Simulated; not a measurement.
**RbSbS3 (model cell, started as cubic perovskite with Sb in the octahedra): phonon inputs changed**

Which inputs matter for the phonons of RbSbS3 (model cell, started as cubic perovskite with Sb in the octahedra), and which break the run?

Calculated with an electronic-structure code; DFT PBEsol, scalar-relativistic, plane waves, PAW; PAW set soft_1.

The structure was built from a prototype and need not be the compound's stable phase.

### 1. Set-up

Symmetry: Pm-3m, No. 221, cubic system. The conventional cell has a = 5.071 Å, b = 5.071 Å, c = 5.071 Å, α = 90.00°, β = 90.00°, γ = 90.00°. Nearest to Rb lie 12 S at 3.59 Å. Nearest to Sb lie 6 S at 2.54 Å. Nearest to S lie 2 Sb at 2.54 Å and 4 Rb at 3.59 Å. Farther neighbours and most contacts between anions are not listed.

### 2. Modes at Γ

The cell comes from relaxations at this level that are not shown. The zone centre comes first: it holds the modes that light can see, as far as symmetry allows. No field response is asked, since the mesh shows no gap.

input.yaml reads:

```yaml
crystal:
  lattice:
    - [5.0714313962, 0.0, 0.0]
    - [0.0, 5.0714313962, 0.0]
    - [0.0, 0.0, 5.0714313962]
  atoms:
    - { symbol: Rb, position: [0.0, 0.0, 0.0] }
    - { symbol: Sb, position: [0.5, 0.5, 0.5] }
    - { symbol: S, position: [0.5, 0.5, 0.0] }
    - { symbol: S, position: [0.5, 0.0, 0.5] }
    - { symbol: S, position: [0.0, 0.5, 0.5] }
kpoints:
  mp_grid: { grid: [8, 8, 8] }
hamiltonian:
  xc: pbesol
  pseudopotentials: { kind: paw, paw: { folder: soft_1 }, xc_functional: pbe }
scf:
  occupations: { method: methfessel_paxton, width: 0.2 }
output:
  eigenvalues: true
phonons:
  method: dfpt
```

The run is started by

```sh
dft run input.yaml --threads 8 --pin off --max-ram 16384MiB --backend cpu --events-out ev --progress --plain --runs-dir out
```

Numbers of over 12 decimals in the logs are rounded to 6 here.

Log:

```text
zone centre: on kpoints.mp_grid the ground state, and the responses unless they are solved on pairs of k-points, stand on 125 of the mesh's 512 k-points, reduced under 8 symmetry operations, with k and −k counted as one. Each operation leaves every solved displacement unchanged or reverses it
Engine: dft, aarch64-unknown-linux-gnu
Pseudopotentials: kind: paw
Pseudopotential: Rb, paw, valence charge 9, recommended cutoff 420 eV (normal), soft_1/Rb.paw
Pseudopotential: Sb, paw, valence charge 15, recommended cutoff 420 eV (normal), soft_1/Sb.paw
Pseudopotential: S, paw, valence charge 6, recommended cutoff 420 eV (normal), soft_1/S.paw
Functional definition: PBEsol
  exchange = pbesol_x
  correlation = pbesol_c
Crystal: 5 atoms, lattice volume = 130.434 Å³
Basis set: ecut = 420 eV, 2517 PW (Γ), exchange–correlation on 72×72×72 points (8 copies of the dense FFT grid, shifted against one another)
Bands: 26, of which v1, the nominal top of the filled ones, is band 21 counted from 1 (20 counted from 0)
Symmetry: 48 space group operations
k-points: 125 of 512 (irreducible under 8 space group operations)
Non-local potential: Rb, projectors of the file, l = 0: 3, l = 1: 2, l = 2: 2
Non-local potential: Sb, projectors of the file, l = 0: 2, l = 1: 2, l = 2: 2, l = 3: 1
Non-local potential: S, projectors of the file, l = 0: 2, l = 1: 2, l = 2: 1
PAW form: soft (Blöchl's): semilocal exchange-correlation on the pseudo side does not see the compensation charge
PAW frozen core: Rb, regenerated for the run's functional, and the local potential with it (the file was generated under x = pbe(κ = 0.804, μ = 0.219515), c = pbe(β = 0.066725))
PAW frozen core: Sb, regenerated for the run's functional, and the local potential with it (the file was generated under x = pbe(κ = 0.804, μ = 0.219515), c = pbe(β = 0.066725))
PAW frozen core: S, regenerated for the run's functional, and the local potential with it (the file was generated under x = pbe(κ = 0.804, μ = 0.219515), c = pbe(β = 0.066725))
PAW one-centre angular grid: Rb, 110 points (default); XC on 64 Gauss nodes
PAW one-centre angular grid: Sb, 590 points (default); XC on 64 Gauss nodes
PAW one-centre angular grid: S, 110 points (default); XC on 64 Gauss nodes
Initial density: superposition of atomic densities (chi_scale 0.1, normalization cell, long waves kept (reshape's long-wave potential 0.00 eV rms))
Initial wavefunctions: pseudopotential atomic-orbital guess
Functional: x = pbesol(κ = 0.804, μ = 0.123457), c = pbesol(β = 0.046)
SCF iter   1: F=—  HF=-12282.881122 eV  |F-HF|=—  |Δ(HF+E_count)|=         —  Δρ=3.30e-2  dr2=3.92e0  ethr=3.10e-3  ⟨swp⟩=7.2  Hψ=17313  notcnv=0
preconditioner: auto → Kerker (q_TF=auto, 2.259 Å⁻¹)  [metal: Δε(μ)=0.035 eV  Ē_g=10.461 eV  σ=0.200 eV  W_gap=0.15  n_scr=26 (ndim 8)  ℏωp=17.8 eV  f_vac=0.000  D(μ)=2.54/eV (n_scr^D=18)]
SCF iter   2: F=—  HF=-12282.048550 eV  |F-HF|=—  |Δ(HF+E_count)|=   8.33e-1  S|Δr|=    0.00e0  Δρ=2.01e-2  dr2=1.81e0  ethr=3.10e-3  ⟨swp⟩=3.3  Hψ=5709  notcnv=0  defer=59
SCF iter   3: F=—  HF=-12281.386690 eV  |F-HF|=—  |Δ(HF+E_count)|=   6.62e-1  S|Δr|=    0.00e0  Δρ=6.89e-3  dr2=1.66e-1  ethr=3.10e-3  ⟨swp⟩=3.9  Hψ=7326  notcnv=0  defer=55
SCF iter   4: F=—  HF=-12281.328223 eV  |F-HF|=—  |Δ(HF+E_count)|=   5.85e-2  S|Δr|=    0.00e0  Δρ=2.80e-3  dr2=3.14e-2  ethr=3.94e-4  ⟨swp⟩=2.7  Hψ=4675  notcnv=0  defer=13
SCF iter   5: F=—  HF=-12281.317765 eV  |F-HF|=—  |Δ(HF+E_count)|=   1.05e-2  S|Δr|=    0.00e0  Δρ=9.21e-4  dr2=2.02e-3  ethr=7.48e-5  ⟨swp⟩=2.1  Hψ=4951  notcnv=0  defer=13
SCF iter   6: F=—  HF=-12281.318308 eV  |F-HF|=—  |Δ(HF+E_count)|=   5.43e-4  S|Δr|=    0.00e0  Δρ=3.84e-4  dr2=3.26e-4  ethr=4.80e-6  ⟨swp⟩=2.0  Hψ=5897  notcnv=0  defer=10
SCF iter   7: F=—  HF=-12281.318268 eV  |F-HF|=—  |Δ(HF+E_count)|=   4.05e-5  S|Δr|=    0.00e0  Δρ=6.27e-5  dr2=4.55e-6  ethr=7.77e-7  ⟨swp⟩=2.0  Hψ=5354  notcnv=0  defer=10
SCF iter   8: F=—  HF=-12281.318279 eV  |F-HF|=—  |Δ(HF+E_count)|=   1.18e-5  S|Δr|=    0.00e0  Δρ=1.55e-5  dr2=5.07e-7  ethr=1.08e-8  ⟨swp⟩=3.0  Hψ=6389  notcnv=0  defer=10
SCF iter   9: F=—  HF=-12281.318281 eV  |F-HF|=—  |Δ(HF+E_count)|=   1.43e-6  S|Δr|=    0.00e0  Δρ=4.43e-6  dr2=5.57e-8  ethr=1.21e-9  ⟨swp⟩=2.0  Hψ=4689  notcnv=0  defer=22
SCF iter  10: F=—  HF=-12281.318281 eV  |F-HF|=—  |Δ(HF+E_count)|=   3.11e-8  S|Δr|=    0.00e0  Δρ=1.18e-6  dr2=3.80e-9  ethr=1.33e-10  ⟨swp⟩=2.1  Hψ=5016  notcnv=0  defer=22
SCF iter  11: F=—  HF=-12281.318281 eV  |F-HF|=—  |Δ(HF+E_count)|=   2.91e-9  S|Δr|=    0.00e0  Δρ=3.10e-7  dr2=1.84e-10  ethr=9.06e-12  ⟨swp⟩=2.2  Hψ=5062  notcnv=0  defer=22
SCF iter  12: F=-12281.318281 eV  HF=-12281.318281 eV  |F-HF|=5.46e-12  |Δ(HF+E_count)|=  2.31e-10  S|Δr|=    0.00e0  Δρ=5.44e-8  dr2=4.41e-12  ethr=1.00e-12  ⟨swp⟩=10.7  Hψ=24686  notcnv=0
SCF 1 converged in 12 iterations: F = -12281.318281 eV  dr2 = 4.41e-12
  greatest PAW one-centre occupation: 0.997 electrons in one spin orbital (limit 2), on the Sb atom at site 1 (counted from 0), in its partial waves of l = 2
DFPT response loops at Γ: preconditioner auto → Kerker (q_TF=auto, 2.259 Å⁻¹) (partly filled bands, converged f_vac=0.009); β = 1.00, the filter's whole step (`scf.mixing.beta` (0.50) is not read by the response loops under this deck's `scf.mixing.preconditioner`; to damp them name `kerker` or `kerker_dos`, under which they read `scf.mixing.beta`, and type it under 1.00, their step now; both keys bind the ground state too); Broyden in place of MSR1
SCF converged after 12 iterations
Stability not checked: this state was not tested for a lower state beside it, because cold or Methfessel-Paxton smearing, or corrected tetrahedra, fill the levels in a way that the test cannot read (fill_not_monotonic; see scf.lower_state_search)
Free energy (F): -12281.318281 eV
Harris-Foulkes:  -12281.318281 eV  (|F-HF|=5.46e-12)
Internal energy: -12281.320559 eV  (E = F + TS)
E sigma→0 (E₀):  -12281.318850 eV
Entropy (-TS):   0.002279 eV (0.456 meV/atom)
Fermi energy:    5.352366 eV
--- Per-component energies (eV) ---
  E_band       = -293.873925
  E_kinetic    = 658.676971
  E_local      = -2912.579715  (includes V_loc(G=0)·N_el)
  E_nonlocal   = 685.035889
  E_hartree    = 1083.949538
  E_xc         = -483.870953
  E_vxc        = -465.684205  (∫ρ·V_xc dr)
  E_paw        = -8818.040582  (= ΣΔE_a)
  E_vpaw       = -427.222025  (= ΣTr[D̂ρ^β])
  E_aug_tail   = 0.000114  (compensation charges beyond the density's cutoff)
  E_ewald      = -2495.133196
  E_core_change = 0.641374  (= ΣΔE_core)
  E_smearing   = 0.002279  (= −TS)
  E_closure    = 0.000000  (closes the sum)
  Σ components = -12281.318281   (vs F -12281.318281, Δ=0.00e0)
--- Band table (eV; the first three rows and the last of 125) ---
  k-point 0: bands = [... 17 lower, 4.6660, 4.6660, 4.8534, 4.8534, 4.8534, 9.9656, 10.5503, 10.5503, ... 1 higher]
  k-point 1: bands = [... 17 lower, 4.5984, 4.5993, 4.7738, 4.8057, 4.8057, 10.2181, 10.6221, 10.7927, ... 1 higher]
  k-point 2: bands = [... 17 lower, 4.4126, 4.4487, 4.6976, 4.7281, 4.7281, 10.7003, 10.8298, 10.9702, ... 1 higher]
  k-point 124: bands = [... 17 lower, 4.0075, 5.7565, 5.7565, 5.7565, 6.7422, 6.7422, 6.7422, 9.0167, ... 1 higher]
--- Phonons (Γ-DFPT): 4 representative perturbations + reference, on 125 of 512 k-points (Σ response iterations 12) ---
  k mesh reduced under 8 symmetry operations, with k and −k counted as one. Each operation leaves every solved displacement unchanged or reverses it
  ASR residual: 1.674e-5 → 0.000e0 eV/Å²; symmetrization residual: 1.590e-6 eV/Å²
  ASR residual per site (eV/Å²): 1.67e-5 2.99e-6 7.71e-6 7.71e-6 7.71e-6
  Γ frequencies (cm⁻¹): -79.32 -79.32 -79.32 -4.78 -4.78 -4.78 0.00 0.00 0.00 75.53 75.53 75.53 199.65 199.65 199.65
  non-analytic LO–TO correction: not included (Born effective charges unavailable; polar crystals: no LO–TO splitting at Γ)
```

Elapsed: 23 s, on 8 threads of Arm Neoverse V2, shared host; peak memory 1.6 GiB.

Numbers from this step:

* volume per atom: 26.09 Å³
* gap on the k-mesh: 0 eV
* sum-rule residual before enforcement: 1.67e-5 eV/Å²
* point group: m-3m
* highest optical mode at the zone centre (no LO-TO term): 199.7 cm⁻¹
* lowest optical zone-centre mode: -79.32 cm⁻¹

Patterns of degenerate modes are one choice out of their space. Modes at Γ, with each element's share of the kinetic energy (negative means imaginary):

| mode | frequency (cm⁻¹) | symmetry | Rb % | Sb % | S % |
| --- | --- | --- | --- | --- | --- |
| 1 | -79.3 | T1u | 3 | 42 | 55 |
| 2 | -79.3 | T1u | 3 | 42 | 55 |
| 3 | -79.3 | T1u | 3 | 42 | 55 |
| 4 | -4.8 | T2u | 0 | 0 | 100 |
| 5 | -4.8 | T2u | 0 | 0 | 100 |
| 6 | -4.8 | T2u | 0 | 0 | 100 |
| 7 | 0.0 | acoustic | 28 | 40 | 32 |
| 8 | 0.0 | acoustic | 28 | 40 | 32 |
| 9 | 0.0 | acoustic | 28 | 40 | 32 |
| 10 | 75.5 | T1u | 69 | 7 | 24 |
| 11 | 75.5 | T1u | 69 | 7 | 24 |
| 12 | 75.5 | T1u | 69 | 7 | 24 |
| 13 | 199.7 | T1u | 0 | 11 | 89 |
| 14 | 199.7 | T1u | 0 | 11 | 89 |
| 15 | 199.7 | T1u | 0 | 11 | 89 |

Displacements in mode 1 (-79.3 cm⁻¹), the largest set to 1:
```
Rb1  0.00 -0.20 -0.21
Sb2  0.00  0.62  0.64
S3   0.00 -0.97  0.14
S4   0.00  0.13 -1.00
S5   0.00 -0.97 -1.00
```

Displacements in mode 12 (75.5 cm⁻¹), the largest set to 1:
```
Rb1  0.00  1.00 -0.05
Sb2  0.00 -0.27  0.01
S3   0.00 -0.63  0.02
S4   0.00 -0.39  0.03
S5   0.00 -0.63  0.03
```

Before it was imposed, the acoustic sum rule was missed by 1.7e-5 eV/Å². Small misses are needed for a sound result but don't prove that mesh and cutoff are converged. The lowest optical mode is imaginary, 79.3i cm⁻¹, so the energy falls along it.

### 3. The dispersion

Stability and thermal properties need the whole zone. Linear response on a 2×2×2 q mesh gives force constants as far as a supercell of that size would.

Changes to input.yaml since step 2:

```diff
@@ -22 +22,8 @@
   method: dfpt
+  qmesh: [2, 2, 2]
+  temperatures: { t_max: 1000, t_step: 50 }
+  qpath:
+    path:
+      - [[0.0, 0.0, 0.0], [0.0, 0.5, 0.0], [0.5, 0.5, 0.0], [0.0, 0.0, 0.0], [0.5, 0.5, 0.5], [0.0, 0.5, 0.0]]
+      - [[0.5, 0.5, 0.5], [0.5, 0.5, 0.0]]
+    npoints: 10
```

Log:

```text
[...]
Crystal: 5 atoms, lattice volume = 130.434 Å³
Basis set: ecut = 420 eV, 2517 PW (Γ), exchange–correlation on 72×72×72 points (8 copies of the dense FFT grid, shifted against one another)
Bands: 26, of which v1, the nominal top of the filled ones, is band 21 counted from 1 (20 counted from 0)
Symmetry: 48 space group operations
k-points: 35 of 512
[...]
SCF iter   1: F=—  HF=-12282.881126 eV  |F-HF|=—  |Δ(HF+E_count)|=         —  Δρ=3.30e-2  dr2=3.92e0  ethr=3.10e-3  ⟨swp⟩=7.3  Hψ=4844  notcnv=0
[...]
SCF iter  12: F=-12281.318281 eV  HF=-12281.318281 eV  |F-HF|=3.64e-12  |Δ(HF+E_count)|=  2.33e-10  S|Δr|=    0.00e0  Δρ=5.36e-8  dr2=4.33e-12  ethr=1.00e-12  ⟨swp⟩=10.7  Hψ=6825  notcnv=0
SCF 1 converged in 12 iterations: F = -12281.318281 eV  dr2 = 4.33e-12
[...]
iter 1 solved again at ethr=4.17e-7 eV; its pass at ethr=3.10e-3 eV (dr2=1.75e-4 eV) is discarded
SCF iter   1: F=—  HF=-12281.318286 eV  |F-HF|=—  |Δ(HF+E_count)|=         —  Δρ=8.51e-7  dr2=1.01e-9  ethr=4.17e-7  ⟨swp⟩=3.3  Hψ=7867  notcnv=0
eigensolver tolerance schedule: the retry pair's looser diagonalisation over-reported the residual by 173277.13 of it (diagonalisation noise at an unbounded share of the residual, at the tolerance the schedule requests for it); recorded, not acted on — ethr = c·dr2/N_el stays at c = 1.0e-1
[...]
SCF iter   2: F=—  HF=-12281.318281 eV  |F-HF|=—  |Δ(HF+E_count)|=   4.95e-6  S|Δr|=    0.00e0  Δρ=4.10e-7  dr2=1.93e-10  ethr=2.41e-12  ⟨swp⟩=4.9  Hψ=3205  notcnv=0
[...]
SCF iter   5: F=-12281.318281 eV  HF=-12281.318281 eV  |F-HF|=3.64e-12  |Δ(HF+E_count)|=  1.46e-11  S|Δr|=    0.00e0  Δρ=5.39e-8  dr2=4.33e-12  ethr=1.00e-12  ⟨swp⟩=4.4  Hψ=3556  notcnv=0
SCF 2 converged in 5 iterations: F = -12281.318281 eV  dr2 = 4.33e-12
phonons: the bands overlap, so this run is a metal and interpolates without the dipole-dipole term. If the crystal is really an insulator or semiconductor, its LO-TO splitting is missing
NSCF: frozen V_eff on 35 k-points
[...]
DFPT response loops at q = (0, 0, 0) (fractional): preconditioner auto → Kerker (q_TF=auto, 2.259 Å⁻¹) (partly filled bands, converged f_vac=0.009); β = 1.00, the filter's whole step (`scf.mixing.beta` (0.50) is not read by the response loops under this deck's `scf.mixing.preconditioner`; to damp them name `kerker` or `kerker_dos`, under which they read `scf.mixing.beta`, and type it under 1.00, their step now; both keys bind the ground state too); Broyden in place of MSR1
[...]
SCF converged after 12 iterations
[...]
Free energy (F): -12281.318281 eV
[...]
Internal energy: -12281.320559 eV  (E = F + TS)
E sigma→0 (E₀):  -12281.318850 eV
Entropy (-TS):   0.002279 eV (0.456 meV/atom)
Fermi energy:    5.352366 eV
[...]
--- Band table (eV; the first three rows and the last of 35) ---
  k-point 0: bands = [... 17 lower, 4.6660, 4.6660, 4.8534, 4.8534, 4.8534, 9.9656, 10.5503, 10.5503, ... 1 higher]
  k-point 1: bands = [... 17 lower, 4.5984, 4.5993, 4.7738, 4.8057, 4.8057, 10.2181, 10.6221, 10.7927, ... 1 higher]
  k-point 2: bands = [... 17 lower, 4.4126, 4.4487, 4.6976, 4.7281, 4.7281, 10.7003, 10.8298, 10.9702, ... 1 higher]
  k-point 34: bands = [... 17 lower, 4.0075, 5.7565, 5.7565, 5.7565, 6.7422, 6.7422, 6.7422, 9.0167, ... 1 higher]
--- Phonons (Γ-DFPT): 4 representative perturbations + reference (Σ response iterations 12) ---
  ASR residual: 1.620e-5 → 0.000e0 eV/Å²; symmetrization residual: 1.615e-6 eV/Å²
  ASR residual per site (eV/Å²): 1.62e-5 1.35e-6 7.67e-6 7.67e-6 7.67e-6
[...]
--- Phonons (arbitrary-q DFPT): 4 irreducible q on the 2×2×2 mesh ---
  q = [0.0000, 0.0000, 0.0000] (star 1, of the zone-centre solve; hermiticity 8.05e-7, symmetrization 1.95e-11): -79.32 -79.32 -79.32 -4.77 -4.77 -4.77 -0.00 -0.00 0.00 75.53 75.53 75.53 199.65 199.65 199.65
  q = [0.0000, 0.0000, -0.5000] (star 3, 9 solved perturbations in 975 linear systems a pass and spin channel, the states on 125 of 512 k-point pairs; hermiticity 1.05e-6, symmetrization 8.47e-12): -125.77 -111.96 -74.23 -74.23 -58.74 -58.74 51.84 51.84 64.05 64.94 64.94 150.16 212.13 212.13 243.24
[...]
sum rule: each row above includes the acoustic sum rule's correction from the zone centre's row sums; it moved no ω² by more than (0.26 cm⁻¹)²
  mesh force constants: q→R imaginary residual 2.72e-18; ASR residual 1.620e-5 → 0.000e0 eV/Å²; symmetrization residual 6.217e-15 eV/Å²
  interpolated dispersion: 62 rows × 15 modes
  density of states and harmonic sums: on the 12×12×12 q-mesh, interpolated from the force constants of a 2×2×2 supercell (no non-analytic term)
  largest difference from the sums on the solved wave vectors: F 6.50e-2 eV, S 9.71e-5 and C_V 3.23e-5 eV/K
  zero-point energy: 0.072775 eV/cell   skipped modes (ω ≤ 0): 507, of them read as no rigid motion or as one in doubt: 504 (6.000e0 modes/cell left out, lowest -125.77 cm⁻¹)   left out of the sums: 4.00e-1 of the cell's modes: C_V's classical limit lies that fraction below 3 k_B per atom; for a crystal, a wire or a layer, F and S can be off by more, and a phonons.interpolated_qmesh denser along its periods is the remedy for the sampling
```

Run time: 96 s. Hardware: 8 threads; peak memory 1.4 GiB; 12 min of CPU time.

This step gave:

| Item | Value |
| --- | --- |
| sum-rule residual before enforcement | 1.62e-5 eV/Å² |
| lowest frequency on the path | -125.8 cm⁻¹ |
| highest frequency on the path or at a solved wavevector | 270.0 cm⁻¹ |
| lowest mode on the q mesh (acoustic modes at Γ apart) | -125.8 cm⁻¹ |

Frequencies (cm⁻¹) solved at each irreducible wavevector; negative means imaginary. Frequencies by wavevector, by row:

| q in reciprocal lattice units | star | mode 1 | mode 2 | mode 3 | mode 4 | mode 13 | mode 14 | mode 15 |
| --- | --- | --- | --- | --- | --- | --- | --- | --- |
| 0 0 0 | 1 | -79.3 | -79.3 | -79.3 | -4.8 | 199.7 | 199.7 | 199.7 |
| 0 0 -0.5 | 3 | -125.8 | -112 | -74.2 | -74.2 | 212.1 | 212.1 | 243.2 |
| 0 -0.5 -0.5 | 3 | -120.3 | -120.3 | -73.8 | -73.8 | 218.5 | 224.3 | 245.3 |
| -0.5 -0.5 -0.5 | 1 | -71.6 | -71.6 | -71.6 | -62.2 | 219.5 | 219.5 | 270 |

Symmetry leaves 4 wavevectors to solve. The lowest mode among them, the acoustic zeros apart, lies at q = (0, 0, -0.5) and is imaginary, 125.8i cm⁻¹, so the energy falls along it.

(Continued in part 2 of 2.)

[Logs are printed without paths, hosts, clocks, repeated set-up lines and the standing remarks that a program may print on its own settings, such as how far it seeks lower states.]

[Hosts, paths, dates, database ids (printed as entryN), source tags and the programs' standing remarks are cut or masked in the printed files.]
